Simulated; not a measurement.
**Barriers and T(E) in SiC/Zr**

Is SiC/Zr a contact for electrons or for holes? The semiconductor is SiC zinc blende(111), undoped, with its far face capped by hydrogen, and the metal is Zr hcp(0001), in direct contact. After relaxation the nearest pair at the metal is Zr–Si at 3.08 Å, at a slant. The common net has a side of 3.097 Å, which strains the semiconductor by +0.0 % and the metal by -4.1 %, against typed lattice constants near PBE's. The first steps treat the bulk crystals alone.

Method: PBE DFT, plane waves, PAW files, in the first sound run; inputs show where later runs differ.

## 1. The structure

It takes space group F-43m (No. 216, cubic). Conventional cell: a = 4.380 Å, b = 4.380 Å, c = 4.380 Å, α = 90.00°, β = 90.00°, γ = 90.00°. Nearest to Si lie 4 C at 1.90 Å. Nearest to C lie 4 Si at 1.90 Å. Farther neighbours are not listed.

## 2. Layer spacing of the electrode, 6 atoms, electrode SiC zinc blende(111)

The electrode is held to the junction's net and relaxed along the normal; its spacing is used for the ideal lead layers.

Input file input.yaml:

```yaml
crystal:
  lattice:
    - [3.097, 0.0, 0.0]
    - [-1.5485, 2.6820806755, 0.0]
    - [0.0, 0.0, 7.5866014998]
  atoms:
    - { symbol: Si, position: [0.0, 0.0, 0.0] }
    - { symbol: C, position: [0.0, 0.0, 0.25] }
    - { symbol: Si, position: [0.3333333333, 0.6666666667, 0.3333333333] }
    - { symbol: C, position: [0.3333333333, 0.6666666667, 0.5833333333] }
    - { symbol: Si, position: [0.6666666667, 0.3333333333, 0.6666666667] }
    - { symbol: C, position: [0.6666666667, 0.3333333333, 0.9166666667] }
kpoints:
  mp_grid: { grid: [12, 12, 4] }
scf:
  occupations: { method: fermi_dirac, width: 0.1 }
  max_iter: 150
hamiltonian:
  xc: pbe
relax:
  f_tol: 0.01
  max_steps: 40
  cell: { fix: [a, b, angles] }
```

The run is started by

```console
$ dft run input.yaml --threads 4 --pin off --max-ram 12288MiB --backend cpu --events-out ev --progress --plain --runs-dir out
```

Numbers of over 12 decimals in the logs are rounded to 6 here.

Output:

```text
Engine: dft, aarch64-unknown-linux-gnu
Pseudopotentials: kind: paw
Pseudopotential: Si, paw, valence charge 4, recommended cutoff 420 eV (normal), Si.paw
Pseudopotential: C, paw, valence charge 4, recommended cutoff 420 eV (normal), C.paw
Functional definition: PBE
  parameter kappa = 0.804
  parameter beta = 0.066725
  exchange = pbe_x(kappa = kappa, mu = beta*pi^2/3)
  correlation = pbe_c(beta = beta)
Crystal: 6 atoms, lattice volume = 63.017 Å³
Basis set: ecut = 420 eV, 1225 PW (Γ), exchange–correlation on 48×48×108 points (8 copies of the dense FFT grid, shifted against one another)
Bands: 18, of which v1, the nominal top of the filled ones, is band 12 counted from 1 (11 counted from 0)
Symmetry: 18 space group operations
Space group: R3m (ITA 160), of the structure as read, at distance tolerance 4.0e-5 Å
k-points: 69 of 576 (time reversal used)
Non-local potential: Si, projectors of the file, l = 0: 2, l = 1: 2, l = 2: 2
Non-local potential: C, projectors of the file, l = 0: 2, l = 1: 2, l = 2: 1
PAW form: soft (Blöchl's): semilocal exchange-correlation on the pseudo side does not see the compensation charge
PAW one-centre angular grid: Si, 110 points (default); XC on 64 Gauss nodes
PAW one-centre angular grid: C, 110 points (default); XC on 64 Gauss nodes
Initial density: superposition of atomic densities (neutral atoms: chi_scale 0, normalization atom), corrected by the library's trained network
Initial wavefunctions: pseudopotential atomic-orbital guess
Functional: x = pbe(κ = 0.804, μ = 0.219515), c = pbe(β = 0.066725)
SCF iter   1: F=—  HF=-2661.480583 eV  |F-HF|=—  |Δ(HF+E_count)|=         —  Δρ=2.38e-3  dr2=3.80e-3  ethr=1.77e-3  ⟨swp⟩=5.7  Hψ=7146  notcnv=0
preconditioner: auto → none  [insulator: Δε(μ)=1.348 eV  Ē_g=11.854 eV  σ=0.100 eV  W_gap=1.00  n_scr=4 (ndim 8)  ℏωp=22.9 eV  f_vac=0.000  D(μ)=0.00/eV (n_scr^D=0)  ε∞_Penn≈4.7]
SCF iter   2: F=—  HF=-2661.480514 eV  |F-HF|=—  |Δ(HF+E_count)|=   6.86e-5  Δρ=5.54e-4  dr2=5.85e-5  ethr=1.58e-5  ⟨swp⟩=2.3  Hψ=2590  notcnv=0
SCF iter   3: F=—  HF=-2661.480679 eV  |F-HF|=—  |Δ(HF+E_count)|=   1.65e-4  Δρ=2.58e-4  dr2=1.20e-5  ethr=2.44e-7  ⟨swp⟩=2.8  Hψ=1980  notcnv=0
iter 4 did not close the SCF: its close was put off for the readings that it lacked (scf_convergence_deferred on its scf_iter line)
SCF iter   4: F=-2661.480725 eV  HF=-2661.480725 eV  |F-HF|=1.88e-7  |Δ(HF+E_count)|=   4.61e-5  Δρ=1.36e-5  dr2=5.17e-8  ethr=5.01e-8  ⟨swp⟩=2.0  Hψ=1946  notcnv=0
iter 5 did not close the SCF: its close was put off for the readings that it lacked (scf_convergence_deferred on its scf_iter line)
SCF iter   5: F=-2661.480725 eV  HF=-2661.480725 eV  |F-HF|=7.41e-10  |Δ(HF+E_count)|=   2.12e-7  Δρ=1.49e-6  dr2=9.24e-10  ethr=2.16e-10  ⟨swp⟩=2.0  Hψ=1968  notcnv=0
SCF iter   6: F=-2661.480725 eV  HF=-2661.480725 eV  |F-HF|=3.09e-11  |Δ(HF+E_count)|=  8.72e-10  Δρ=2.40e-7  dr2=2.16e-11  ethr=3.85e-12  ⟨swp⟩=1.4  Hψ=3467  notcnv=0
SCF 1 converged in 6 iterations: F = -2661.480725 eV  dr2 = 2.16e-11
  greatest PAW one-centre occupation: 0.643 electrons in one spin orbital (limit 2), on the C atom at site 5 (counted from 0), in its partial waves of l = 0
relax step   1: F+E_penalty+E_count = -2661.48072521 eV  Δ(F+E_penalty+E_count) = +0.000e0 eV  max|allowed force component| = 6.019e-4 eV/Å  Δτ_max = 0.0000 Å  P = -0.028 GPa  Ω = 63.017 Å³  fix = [a, b, alpha, beta, gamma]  reactions: a -0.015, b -0.015 GPa  (6 SCF iters, dr2 threshold 1.00e-7 eV, accepted)
Crystal: 6 atoms, lattice volume = 63.013 Å³
Initial density: handed on by an earlier stage of this run
Initial wavefunctions: those handed on with the density
iter 1 solved again at ethr=1.37e-9 eV; its pass at ethr=3.10e-3 eV (dr2=3.29e-7 eV) is discarded
SCF iter   1: F=—  HF=-2661.480711 eV  |F-HF|=—  |Δ(HF+E_count)|=         —  Δρ=2.20e-5  dr2=3.34e-7  ethr=1.37e-9  ⟨swp⟩=2.7  Hψ=6870  notcnv=0
preconditioner: auto → none  [insulator: Δε(μ)=1.373 eV  Ē_g=11.864 eV  σ=0.100 eV  W_gap=1.00  n_scr=4 (ndim 8)  ℏωp=22.9 eV  f_vac=0.000  D(μ)=0.00/eV (n_scr^D=0)  ε∞_Penn≈4.7]
SCF iter   2: F=—  HF=-2661.480735 eV  |F-HF|=—  |Δ(HF+E_count)|=   2.39e-5  Δρ=5.92e-6  dr2=1.72e-8  ethr=1.37e-9  ⟨swp⟩=2.0  Hψ=2070  notcnv=0
iter 3 did not close the SCF: its close was put off for the readings that it lacked (scf_convergence_deferred on its scf_iter line)
SCF iter   3: F=-2661.480735 eV  HF=-2661.480735 eV  |F-HF|=8.64e-11  |Δ(HF+E_count)|=   4.45e-9  Δρ=1.91e-6  dr2=1.30e-9  ethr=7.19e-11  ⟨swp⟩=2.1  Hψ=2054  notcnv=0
iter 4 did not close the SCF: its close was put off for the readings that it lacked (scf_convergence_deferred on its scf_iter line)
SCF iter   4: F=-2661.480735 eV  HF=-2661.480735 eV  |F-HF|=1.64e-11  |Δ(HF+E_count)|=  2.50e-11  Δρ=3.09e-7  dr2=2.37e-11  ethr=5.40e-12  ⟨swp⟩=2.0  Hψ=2072  notcnv=0
iter 5 did not close the SCF: its close was put off for the readings that it lacked (scf_convergence_deferred on its scf_iter line)
SCF iter   5: F=-2661.480735 eV  HF=-2661.480735 eV  |F-HF|=9.09e-13  |Δ(HF+E_count)|=  1.86e-11  Δρ=2.91e-8  dr2=3.26e-13  ethr=1.00e-12  ⟨swp⟩=1.0  Hψ=1242  notcnv=0
iter 6 did not close the SCF: its close was put off for the readings that it lacked (scf_convergence_deferred on its scf_iter line)
SCF iter   6: F=-2661.480735 eV  HF=-2661.480735 eV  |F-HF|=4.55e-13  |Δ(HF+E_count)|=  4.55e-13  Δρ=5.73e-9  dr2=1.10e-14  ethr=1.00e-12  ⟨swp⟩=1.0  Hψ=1242  notcnv=0
SCF iter   7: F=-2661.480735 eV  HF=-2661.480735 eV  |F-HF|=0.00e0  |Δ(HF+E_count)|=  1.36e-12  Δρ=1.24e-9  dr2=7.56e-16  ethr=1.00e-12  ⟨swp⟩=1.0  Hψ=2760  notcnv=0
SCF 2 converged in 7 iterations: F = -2661.480735 eV  dr2 = 7.56e-16
relax step   2: F+E_penalty+E_count = -2661.48073472 eV  Δ(F+E_penalty+E_count) = -9.504e-6 eV  max|allowed force component| = 1.022e-3 eV/Å  Δτ_max = 0.0000 Å  P = -0.011 GPa  Ω = 63.013 Å³  energy of the carried Pulay correction = +8.637e-6 eV  fix = [a, b, alpha, beta, gamma]  reactions: a -0.010, b -0.010 GPa  (7 SCF iters, dr2 threshold 7.10e-9 eV, accepted)
Initial wavefunctions: pseudopotential atomic-orbital guess (no wavefunctions were taken with the density)
iter 1 solved again at ethr=7.88e-8 eV; its pass at ethr=3.10e-3 eV (dr2=1.89e-5 eV) is discarded
SCF iter   1: F=—  HF=-2661.480711 eV  |F-HF|=—  |Δ(HF+E_count)|=         —  Δρ=4.10e-6  dr2=4.73e-9  ethr=7.88e-8  ⟨swp⟩=3.0  Hψ=10492  notcnv=0
eigensolver tolerance schedule: the retry pair's looser diagonalisation over-reported the residual by 3996.91 of it (diagonalisation noise at 0.11 of the residual, at the tolerance the schedule requests for it); recorded, not acted on — ethr = c·dr2/N_el stays at c = 1.0e-1
SCF iter   2: F=—  HF=-2661.480735 eV  |F-HF|=—  |Δ(HF+E_count)|=   2.40e-5  Δρ=2.24e-6  dr2=1.79e-9  ethr=1.97e-11  ⟨swp⟩=3.0  Hψ=2815  notcnv=0
SCF iter   3: F=—  HF=-2661.480735 eV  |F-HF|=—  |Δ(HF+E_count)|=  2.13e-10  Δρ=1.44e-6  dr2=6.54e-10  ethr=7.44e-12  ⟨swp⟩=1.0  Hψ=1242  notcnv=0
SCF iter   4: F=—  HF=-2661.480735 eV  |F-HF|=—  |Δ(HF+E_count)|=  4.27e-11  Δρ=9.20e-7  dr2=2.44e-10  ethr=2.73e-12  ⟨swp⟩=1.0  Hψ=1242  notcnv=0
SCF iter   5: F=—  HF=-2661.480735 eV  |F-HF|=—  |Δ(HF+E_count)|=  1.82e-12  Δρ=7.00e-7  dr2=1.37e-10  ethr=1.02e-12  ⟨swp⟩=1.0  Hψ=1242  notcnv=0
SCF iter   6: F=—  HF=-2661.480735 eV  |F-HF|=—  |Δ(HF+E_count)|=  9.09e-13  Δρ=5.39e-7  dr2=8.16e-11  ethr=1.00e-12  ⟨swp⟩=1.0  Hψ=1242  notcnv=0
iter 7 did not close the SCF: its close was put off for the readings that it lacked (scf_convergence_deferred on its scf_iter line)
SCF iter   7: F=-2661.480735 eV  HF=-2661.480735 eV  |F-HF|=1.82e-12  |Δ(HF+E_count)|=  9.09e-13  Δρ=2.86e-7  dr2=2.31e-11  ethr=1.00e-12  ⟨swp⟩=1.0  Hψ=1242  notcnv=0
iter 8 did not close the SCF: its close was put off for the readings that it lacked (scf_convergence_deferred on its scf_iter line)
SCF iter   8: F=-2661.480735 eV  HF=-2661.480735 eV  |F-HF|=4.55e-13  |Δ(HF+E_count)|=  9.09e-13  Δρ=1.04e-7  dr2=3.04e-12  ethr=1.00e-12  ⟨swp⟩=1.0  Hψ=1242  notcnv=0
iter 9 did not close the SCF: its close was put off for the readings that it lacked (scf_convergence_deferred on its scf_iter line)
SCF iter   9: F=-2661.480735 eV  HF=-2661.480735 eV  |F-HF|=4.55e-13  |Δ(HF+E_count)|=  9.09e-13  Δρ=3.64e-8  dr2=3.63e-13  ethr=1.00e-12  ⟨swp⟩=1.0  Hψ=1242  notcnv=0
iter 10 did not close the SCF: its close was put off for the readings that it lacked (scf_convergence_deferred on its scf_iter line)
SCF iter  10: F=-2661.480735 eV  HF=-2661.480735 eV  |F-HF|=1.36e-12  |Δ(HF+E_count)|=  4.55e-13  Δρ=3.81e-10  dr2=8.67e-17  ethr=1.00e-12  ⟨swp⟩=1.0  Hψ=1242  notcnv=0
SCF iter  11: F=-2661.480735 eV  HF=-2661.480735 eV  |F-HF|=9.09e-13  |Δ(HF+E_count)|=  9.09e-13  Δρ=4.02e-10  dr2=8.26e-17  ethr=1.00e-12  ⟨swp⟩=1.0  Hψ=2766  notcnv=0
SCF 3 converged in 11 iterations: F = -2661.480735 eV  dr2 = 8.26e-17
relax step   3: F+E_penalty+E_count = -2661.48073472 eV  Δ(F+E_penalty+E_count) = +2.274e-12 eV  max|allowed force component| = 1.022e-3 eV/Å  Δτ_max = 0.0000 Å  P = -0.012 GPa  Ω = 63.013 Å³  fix = [a, b, alpha, beta, gamma]  reactions: a -0.011, b -0.011 GPa  stress off target by 1.37e-2 GPa on what of the cell is left free  SCF on the basis re-selected at this cell (its energy is not comparable with the rows above)  (11 SCF iters)
basis re-selected at this cell: Δ(F+E_penalty+E_count) = +2.274e-12 eV, ΔP = -0.000 GPa vs the last step (what re-selecting the basis moved, of the pressure what is left beyond the Pulay correction that the steps carried, after the strain that the cell walked since its last selection, with what the two solves' SCF thresholds leave and, on support functions, any second-order correction that the steps lacked; it is no  [...]
SCF converged after 11 iterations
Free energy (F): -2661.480735 eV
Harris-Foulkes:  -2661.480735 eV  (|F-HF|=9.09e-13)
Internal energy: -2661.480680 eV  (E = F + TS)
E sigma→0 (E₀):  -2661.480708 eV
Entropy (-TS):   -0.000054 eV (-0.009 meV/atom)
Fermi energy:    10.071551 eV
--- Per-component energies (eV) ---
  E_band       = 82.509951
  E_kinetic    = 404.742827
  E_local      = -315.956988  (includes V_loc(G=0)·N_el)
  E_nonlocal   = 154.990211
  E_hartree    = 96.611039
  E_xc         = -315.708293
  E_vxc        = -327.066085  (∫ρ·V_xc dr)
  E_paw        = -1836.062422  (= ΣΔE_a)
  E_vpaw       = -27.422126  (= ΣTr[D̂ρ^β])
  E_aug_tail   = 0.000034  (compensation charges beyond the density's cutoff)
  E_ewald      = -850.097088
  E_smearing   = -0.000054  (= −TS)
  E_closure    = 0.000000  (closes the sum)
  Σ components = -2661.480735   (vs F -2661.480735, Δ=0.00e0)
--- Forces (eV/Å), atoms counted from 1 ---
  atom   1  Si    -0.00000000     0.00000000     0.00102225
  atom   2  C      0.00000000    -0.00000000    -0.00102214
  atom   3  Si    -0.00000000     0.00000000     0.00102225
  atom   4  C      0.00000000    -0.00000000    -0.00102214
  atom   5  Si    -0.00000000     0.00000000     0.00102225
  atom   6  C      0.00000000    -0.00000000    -0.00102214
  max |Σ_I F_I| component: 3.54e-7 eV/Å
--- Stress (GPa, compression-positive) ---
       -0.010601       0.000000      -0.000000
        0.000000      -0.010601      -0.000000
       -0.000000      -0.000000      -0.013740
  P = ⅓ Tr σ = -0.0116 GPa (-0.116 kbar)
--- Relaxed structure (2 steps of the walk, 2 accepted, 1 SCFs on fresh bases) ---
  F+E_penalty+E_count = -2661.48073472 eV   max|allowed force component| = 1.022e-3 eV/Å   (the final SCF, on the basis selected at the relaxed cell)
  cell:  # Å, volume = 63.0125 Å³
    - [3.097000, 0, 0]
    - [-1.548500, 2.682081, 0]
    - [0, 0, 7.586017]
  atoms:
    - { symbol: Si, position: [0, 0, -3.873759538431512e-6] }
    - { symbol: C, position: [0, 0, 0.250004] }
    - { symbol: Si, position: [0.333333, 0.666667, 0.333329] }
    - { symbol: C, position: [0.333333, 0.666667, 0.583337] }
    - { symbol: Si, position: [0.666667, 0.333333, 0.666663] }
    - { symbol: C, position: [0.666667, 0.333333, 0.916671] }
```

Run time: 5.2 s. Hardware: 4 threads of Arm Neoverse V2, shared host; peak memory 0.43 GiB.

Little changed from the start: no atom moved by 0.005 Å and no cell edge by 0.1 %.

This step gave:

| Property | Result |
| --- | --- |
| free energy | -2661.4807 eV |
| Fermi energy | 10.07 eV |
| pressure | -0.01165 GPa |

## 3. The strained electrode, 2 atoms, electrode Zr hcp(0001)

System of this step: Zr. Symmetry: P6_3/mmc, No. 194, hexagonal system. The conventional cell has a = 3.097 Å, b = 3.097 Å, c = 5.319 Å, α = 90.00°, β = 90.00°, γ = 120.00°. Nearest to Zr lie 12 Zr at 3.10 to 3.20 Å.

The electrode is held to the junction's net and relaxed along the normal; its spacing is used for the ideal lead layers.

input.yaml, the sections that differ from step 2:

```yaml
crystal:
  lattice:
    - [3.097, 0.0, 0.0]
    - [-1.5485, 2.6820806755, 0.0]
    - [0.0, 0.0, 5.3190176471]
  atoms:
    - { symbol: Zr, position: [0.0, 0.0, 0.0] }
    - { symbol: Zr, position: [0.3333333333, 0.6666666667, 0.5] }
kpoints:
  mp_grid: { grid: [12, 12, 6] }
# scf, hamiltonian, relax: as in step 2
```

Output:

```text
[...]
Crystal: 2 atoms, lattice volume = 44.182 Å³
Basis set: ecut = 420 eV, 881 PW (Γ), exchange–correlation on 48×48×72 points (8 copies of the dense FFT grid, shifted against one another)
Bands: 16, of which v1, the nominal top of the filled ones, is band 12 counted from 1 (11 counted from 0)
Symmetry: 24 space group operations
[...]
k-points: 76 of 864
[...]
SCF iter   1: F=—  HF=-8367.625703 eV  |F-HF|=—  |Δ(HF+E_count)|=         —  Δρ=2.59e-3  dr2=1.09e-3  ethr=1.77e-3  ⟨swp⟩=4.8  Hψ=5168  notcnv=0
[...]
SCF iter   6: F=-8367.625460 eV  HF=-8367.625460 eV  |F-HF|=1.67e-9  |Δ(HF+E_count)|=   1.64e-9  Δρ=3.84e-6  dr2=3.69e-9  ethr=2.45e-10  ⟨swp⟩=2.0  Hψ=4065  notcnv=0
SCF 1 converged in 6 iterations: F = -8367.625460 eV  dr2 = 3.69e-9
[...]
relax step   1: F+E_penalty+E_count = -8367.62546027 eV  Δ(F+E_penalty+E_count) = +0.000e0 eV  max|allowed force component| = 7.401e-17 eV/Å  Δτ_max = 0.0000 Å  P = +5.428 GPa  Ω = 44.182 Å³  fix = [a, b, alpha, beta, gamma]  reactions: a +7.084, b +7.084 GPa  (6 SCF iters, dr2 threshold 1.00e-7 eV, accepted)
Crystal: 2 atoms, lattice volume = 45.075 Å³
Basis set: ecut = 420 eV, 895 PW (Γ), exchange–correlation on 48×48×72 points (8 copies of the dense FFT grid, shifted against one another)
[...]
SCF iter   5: F=-8367.628875 eV  HF=-8367.628875 eV  |F-HF|=9.42e-10  |Δ(HF+E_count)|=   2.92e-8  Δρ=2.54e-6  dr2=1.62e-9  ethr=2.51e-10  ⟨swp⟩=2.0  Hψ=3706  notcnv=0
SCF 2 converged in 5 iterations: F = -8367.628875 eV  dr2 = 1.62e-9
relax step   2: F+E_penalty+E_count = -8367.62887530 eV  Δ(F+E_penalty+E_count) = -3.415e-3 eV  max|allowed force component| = 7.170e-17 eV/Å  Δτ_max = 0.0000 Å  P = +3.225 GPa  Ω = 45.075 Å³  energy of the carried Pulay correction = -1.094e-4 eV  fix = [a, b, alpha, beta, gamma]  reactions: a +5.225, b +5.225 GPa  (5 SCF iters, dr2 threshold 2.00e-7 eV, accepted)
Crystal: 2 atoms, lattice volume = 44.836 Å³
[...]
SCF iter   4: F=-8367.629519 eV  HF=-8367.629519 eV  |F-HF|=3.60e-9  |Δ(HF+E_count)|=   3.89e-8  Δρ=5.79e-6  dr2=6.10e-9  ethr=8.33e-10  ⟨swp⟩=3.7  Hψ=3626  notcnv=0
SCF 3 converged in 4 iterations: F = -8367.629519 eV  dr2 = 6.10e-9
relax step   3: F+E_penalty+E_count = -8367.62951922 eV  Δ(F+E_penalty+E_count) = -6.439e-4 eV  max|allowed force component| = 5.089e-17 eV/Å  Δτ_max = 0.0000 Å  P = +3.792 GPa  Ω = 44.836 Å³  energy of the carried Pulay correction = -8.034e-5 eV  fix = [a, b, alpha, beta, gamma]  reactions: a +5.711, b +5.711 GPa  (4 SCF iters, dr2 threshold 2.00e-7 eV, accepted)
Basis set: ecut = 420 eV, 895 PW (Γ), exchange–correlation on 48×48×80 points (8 copies of the dense FFT grid, shifted against one another)
[...]
SCF iter   4: F=-8367.629605 eV  HF=-8367.629605 eV  |F-HF|=7.28e-12  |Δ(HF+E_count)|=  3.27e-11  Δρ=2.15e-7  dr2=1.05e-11  ethr=1.00e-12  ⟨swp⟩=5.0  Hψ=5390  notcnv=0
SCF 4 converged in 4 iterations: F = -8367.629605 eV  dr2 = 1.05e-11
relax step   4: F+E_penalty+E_count = -8367.62960457 eV  Δ(F+E_penalty+E_count) = -8.536e-5 eV  max|allowed force component| = 5.089e-17 eV/Å  Δτ_max = 0.0000 Å  P = +3.793 GPa  Ω = 44.836 Å³  fix = [a, b, alpha, beta, gamma]  reactions: a +5.711, b +5.711 GPa  stress off target by 4.44e-2 GPa on what of the cell is left free  SCF on the basis re-selected at this cell (its energy is not comparable with the rows above)  (4 SCF iters)
basis re-selected at this cell: Δ(F+E_penalty+E_count) = -8.536e-5 eV, ΔP = +0.001 GPa vs the last step (what re-selecting the basis moved, of the pressure what is left beyond the Pulay correction that the steps carried, after the strain that the cell walked since its last selection, with what the two solves' SCF thresholds leave and, on support functions, any second-order correction that the steps lacked; it is no measure of the basis error at this ecutwfc). The dense FFT grid was sized anew with the basis: this SCF ran on 24×24×40 points, the steps before it on 24×24×36, so part of this shift can come from that change (see relax.cell in the input reference). [rest of the remark cut]
SCF converged after 4 iterations
Free energy (F): -8367.629605 eV
[...]
Internal energy: -8367.549523 eV  (E = F + TS)
E sigma→0 (E₀):  -8367.589564 eV
Entropy (-TS):   -0.080081 eV (-40.041 meV/atom)
Fermi energy:    14.552753 eV
[...]
--- Stress (GPa, compression-positive) ---
        5.711425      -0.000000      -0.000000
       -0.000000       5.711425       0.000000
       -0.000000       0.000000      -0.044413
  P = ⅓ Tr σ = 3.7928 GPa (37.928 kbar)
--- Relaxed structure (3 steps of the walk, 3 accepted, 1 SCFs on fresh bases) ---
[...]
cell:  # Å, volume = 44.8362 Å³
    - [3.097000, 0, 0]
    - [-1.548500, 2.682081, 0]
    - [0, 0, 5.397792]
  atoms:
    - { symbol: Zr, position: [9.25185853962003e-18, -5.08852219630634e-17, 0] }
    - { symbol: Zr, position: [0.333333, 0.666667, 0.500000] }
```

It took 2.3 s on 4 threads; peak memory 0.37 GiB.

The steps of the relaxation:

| step | energy less that of the first step (eV) | largest force component (eV/Å) | pressure (GPa) | volume (Å³) |
| --- | --- | --- | --- | --- |
| 1 | 0.0000 | 0.0000 | 5.43 | 44.18 |
| 2 | -0.0034 | 0.0000 | 3.23 | 45.08 |
| 3 | -0.0041 | 0.0000 | 3.79 | 44.84 |
| 4* | -0.0041 | 0.0000 | 3.79 | 44.84 |

Relaxation steps marked * repeat the geometry before them on a plane-wave basis chosen anew for their cell, so energy and pressure can jump there.

Forces are held to the 24 operations that the run works with; a distortion that breaks them can't arise in this run.

| conventional cell, symmetrised | before | after | change |
| --- | --- | --- | --- |
| a (Å) | 3.097 | 3.097 | -0.0 % |
| b (Å) | 3.097 | 3.097 | -0.0 % |
| c (Å) | 5.319 | 5.398 | +1.5 % |
| volume (Å³/atom) | 22.09 | 22.42 | +1.5 % |

The relaxed structure:

```xyz
2
Lattice="3.0970 0.0000 0.0000 -1.5485 2.6821 0.0000 0.0000 0.0000 5.3978" Properties=species:S:1:pos:R:3 pbc="T T T"
Zr    0.0000    0.0000    0.0000
Zr    0.0000    1.7881    2.6989
```

Numbers from this step:

* free energy: -8367.6296 eV
* Fermi energy: 14.55 eV
* pressure: 3.793 GPa

[end of part 1 of 5]

[Logs are printed without paths, hosts, clocks, repeated set-up lines and the standing remarks that a program may print on its own settings, such as how far it seeks lower states.]

[Hosts, paths, dates, database ids (printed as entryN), source tags and the programs' standing remarks are cut or masked in the printed files.]
